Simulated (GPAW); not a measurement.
Entries from a set of simulations; values are calculated unless marked as measured.

```cif
data_vge2p4
_symmetry_space_group_name_H-M 'P 1'
_symmetry_Int_Tables_number 1
_cell_length_a 3.5685
_cell_length_b 3.5685
_cell_length_c 25.5635
_cell_angle_alpha 90.000
_cell_angle_beta 90.000
_cell_angle_gamma 120.000
_cell_volume 281.92
loop_
_atom_site_label
_atom_site_type_symbol
_atom_site_fract_x
_atom_site_fract_y
_atom_site_fract_z
_atom_site_occupancy
P1 P 0.00000 0.00000 0.31295 1
Ge2 Ge 0.33333 0.66667 0.35588 1
P3 P 0.33333 0.66667 0.44836 1
V4 V 0.00000 0.00000 0.50000 1
P5 P 0.33333 0.66667 0.55164 1
Ge6 Ge 0.33333 0.66667 0.64412 1
P7 P 0.00000 0.00000 0.68705 1
_calc_subject 'Work function of VGe2P4 monolayer at several levels'
_calc_method 'GPAW, PAW setups; slab in vacuum (and 2 further levels or steps)'
_calc_program 'GPAW 26.7.0'
_calc_settings_of_one_run 'mode pw, cutoff 400 eV, PBE, k mesh (9, 9), fermi-dirac smearing, smearing width 0.05 eV, nbands 200, dipole on, probe 5.8 Å, vac 8 Å, collinear spin, starting moments 0 0 0 1 0 0 0 μB'
_calc_cost '9 runs, 1.8 h in all on 1 thread of Arm Neoverse V1, shared host (the runs of this entry)'
_calc_notes 'One magnetic start was tried; another order may lie lower. The layer’s cell and atoms come from the relaxation; spin-orbit coupling and temperature are left out.'
_calc_work_function_both_faces '5.43 eV'
_calc_dipole_along_the_normal '0.0014 e Å, near the numerical noise'
```

[Logs are printed without paths, hosts, clocks, repeated set-up lines and the standing remarks that a program may print on its own settings, such as how far it seeks lower states.]

[Hosts, paths, dates, database ids (printed as entryN), source tags and the programs' standing remarks are cut or masked in the printed files.]
